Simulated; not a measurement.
# PtSe2 (model cell, started as rutile): phonon inputs changed, part 2 of 2

Wanted: the effect of changed and faulty phonon settings on PtSe2 (model cell, started as rutile).

DFT LDA, scalar-relativistic, plane waves, PAW.

So far, highest frequency on the path or at a solved wavevector (cm⁻¹): step 3 (phonons on a q mesh) 254.

The structure was built from a prototype and need not be the compound's stable phase.

## (4) Test: looser force threshold

The change under test: looser force threshold. Small displacements give small forces, which a loose threshold can swamp. Against the base run the input also has finite displacements, to which this key belongs, in place of linear response, in the unit cell and a cap on SCF iterations.

input.yaml reads:

```yaml
crystal:
  lattice:
    - [5.6340289577, 0.0, 0.0]
    - [0.0, 5.6340289577, 0.0]
    - [0.0, 0.0, 3.963005764]
  atoms:
    - { symbol: Pt, position: [0.0, 0.0, 0.0] }
    - { symbol: Pt, position: [0.5, 0.5, 0.5] }
    - { symbol: Se, position: [0.309871424, 0.309871424, 0.0] }
    - { symbol: Se, position: [0.690128576, 0.690128576, 0.0] }
    - { symbol: Se, position: [0.809871424, 0.190128576, 0.5] }
    - { symbol: Se, position: [0.190128576, 0.809871424, 0.5] }
kpoints:
  mp_grid: { grid: [6, 6, 12] }
hamiltonian:
  xc: lda
scf:
  occupations: { method: methfessel_paxton, width: 0.2 }
  max_iter: 60
output:
  eigenvalues: true
phonons:
  method: fd
  supercell: [1, 1, 1]
  dr2_threshold: 0.0001
  amplitude: 0.002
```

Command:

```console
> dft run input.yaml --threads 8 --pin off --max-ram 14336MiB --backend cpu --events-out ev --progress --plain --runs-dir out
```

Numbers of over 12 decimals in the logs are rounded to 6 here.

What it wrote:

```text
Warning: phonons.dr2_threshold = 1e-4 eV is looser than this run's default, which is 1e-7 eV or tighter. The error in the forces grows as the threshold's square root, so leave the key out unless less accurate forces are enough
[...]
Crystal: 6 atoms, lattice volume = 125.795 Å³
Basis set: ecut = 420 eV, 2457 PW (Γ)
Bands: 60, of which v1, the nominal top of the filled ones, is band 50 counted from 1 (49 counted from 0)
Symmetry: 16 space group operations
k-points: 70 of 432
[...]
SCF iter   1: F=—  HF=-46023.487674 eV  |F-HF|=—  |Δ(HF+E_count)|=         —  Δρ=7.64e-3  dr2=5.16e-2  ethr=1.77e-3  ⟨swp⟩=5.6  Hψ=14322  notcnv=0  defer=1
[...]
SCF iter   6: F=-46023.475067 eV  HF=-46023.475067 eV  |F-HF|=2.81e-7  |Δ(HF+E_count)|=   1.08e-5  S|Δr|=    0.00e0  Δρ=2.15e-5  dr2=6.29e-7  ethr=6.06e-8  ⟨swp⟩=9.4  Hψ=20905  notcnv=0
SCF 1 converged in 6 iterations: F = -46023.475067 eV  dr2 = 6.29e-7
[...]
Symmetry: 1 space group operations
k-points: 220 of 432 (time reversal used)
[...]
SCF iter   2: F=-46023.475046 eV  HF=-46023.475047 eV  |F-HF|=1.02e-6  |Δ(HF+E_count)|=   1.66e-6  S|Δr|=    0.00e0  Δρ=3.00e-5  dr2=1.19e-6  ethr=9.02e-9  ⟨swp⟩=3.0  Hψ=59701  notcnv=0
SCF 2 converged in 2 iterations: F = -46023.475046 eV  dr2 = 1.19e-6
[...]
Symmetry: 2 space group operations
k-points: 140 of 432 (time reversal used)
[...]
SCF iter   2: F=-46023.475071 eV  HF=-46023.475071 eV  |F-HF|=3.61e-7  |Δ(HF+E_count)|=   6.30e-7  S|Δr|=    0.00e0  Δρ=1.66e-5  dr2=4.38e-7  ethr=2.13e-9  ⟨swp⟩=5.0  Hψ=32592  notcnv=0
SCF 3 converged in 2 iterations: F = -46023.475071 eV  dr2 = 4.38e-7
k-points: 131 of 432 (time reversal used)
[...]
SCF iter   2: F=-46023.475042 eV  HF=-46023.475043 eV  |F-HF|=7.64e-7  |Δ(HF+E_count)|=   6.12e-7  S|Δr|=    0.00e0  Δρ=2.59e-5  dr2=9.41e-7  ethr=4.92e-9  ⟨swp⟩=5.0  Hψ=31054  notcnv=0
SCF 4 converged in 2 iterations: F = -46023.475042 eV  dr2 = 9.41e-7
[...]
SCF iter   2: F=-46023.475044 eV  HF=-46023.475045 eV  |F-HF|=1.71e-6  |Δ(HF+E_count)|=   3.46e-7  S|Δr|=    0.00e0  Δρ=3.20e-5  dr2=1.76e-6  ethr=2.83e-9  ⟨swp⟩=5.0  Hψ=31590  notcnv=0
SCF 5 converged in 2 iterations: F = -46023.475044 eV  dr2 = 1.76e-6
WARN: the harmonic batch's force constants are those of the typed 0.002 Å and are not confirmed by those of another step (scf.occupations.method, Limitations): at a shorter step the SCFs' stop would leave too much of the work: a tighter phonons.dr2_threshold lets one be taken
SCF converged after 6 iterations
[...]
Free energy (F): -46023.475067 eV
[...]
Internal energy: -46023.476561 eV  (E = F + TS)
E sigma→0 (E₀):  -46023.475440 eV
Entropy (-TS):   0.001494 eV (0.249 meV/atom)
Fermi energy:    11.752579 eV
[...]
--- Forces (eV/Å), atoms counted from 1 ---
  atom   1  Pt     0.00000000    -0.00000000     0.00000000
  atom   2  Pt     0.00000000     0.00000000     0.00000000
  atom   3  Se     0.00060533     0.00060533     0.00000000
  atom   4  Se    -0.00060533    -0.00060533     0.00000000
  atom   5  Se     0.00060533    -0.00060533     0.00000000
  atom   6  Se    -0.00060533     0.00060533     0.00000000
  max |Σ_I F_I| component: 3.47e-18 eV/Å
--- Band table (eV; the first three rows and the last of 70) ---
  k-point 0: bands = [... 46 lower, 10.7514, 11.0964, 11.9977, 11.9977, 12.2802, 14.1349, 14.3316, 14.3316, ... 6 higher]
  k-point 1: bands = [... 46 lower, 10.4006, 11.0797, 11.9570, 11.9570, 12.1531, 13.9841, 13.9841, 14.0536, ... 6 higher]
  k-point 2: bands = [... 46 lower, 10.9076, 11.0318, 11.8065, 11.8065, 11.8284, 13.4580, 13.4580, 13.6637, ... 6 higher]
  k-point 69: bands = [... 46 lower, 11.4840, 11.4840, 11.6063, 11.6063, 12.6777, 12.6777, 12.7795, 12.7795, ... 6 higher]
--- Phonons: 4 displaced members + reference (amplitude 0.002 Å, Σ member SCF iterations 8) ---
  symmetry images taken by strict's conditions (phonons.symmetry_images: auto; settled by no image being taken that strict refuses)
  ASR residual: 2.933e-1 → 0.000e0 eV/Å²; symmetrization residual: 3.085e-2 eV/Å²
  largest component of a force at the reference: 6.1e-4 eV/Å
  ASR residual per site (eV/Å²): 2.93e-1 2.93e-1 7.86e-2 7.86e-2 7.86e-2 7.86e-2
[...]
```

Wall time 55 s (8 threads of Arm Neoverse N1, shared host); peak memory 1.5 GiB.

The run finished. A setting was moved off its sound value on purpose, so it serves as a test and not as the result.

The fault put into the input: a force threshold too loose for the displacement.

## (5) Summary of results

| Property | Result |
| --- | --- |
| highest optical mode at the zone centre (no LO-TO term), base | 254 cm⁻¹ |
| lowest optical zone-centre mode, base | -103 cm⁻¹ |

What this shows: With finite displacements and looser force threshold in place of linear response, the modes at Γ move by up to 1.9 cm⁻¹, and the result is not to be trusted. The base run itself has imaginary modes: it ran to its end, but the structure is not a minimum. The q mesh stands for a supercell only 7.9 Å across, so branches between the solved wavevectors are rough. With no gap, or one that is small against the smearing, the frequencies hang on the k mesh and the smearing, most of all near Kohn anomalies. A semilocal functional can close a gap that the real compound would have, so the metallic treatment may be an artefact of the level. Spin-orbit coupling is left out, which can matter for the heavy elements here. The starting cell was built on a prototype and not taken from a measurement, so the phase need not exist. These are harmonic frequencies at zero temperature: anharmonic shifts, linewidths and thermal expansion are left out.

[Logs are printed without paths, hosts, clocks, repeated set-up lines and the standing remarks that a program may print on its own settings, such as how far it seeks lower states.]

[Hosts, paths, dates, database ids (printed as entryN), source tags and the programs' standing remarks are cut or masked in the printed files.]
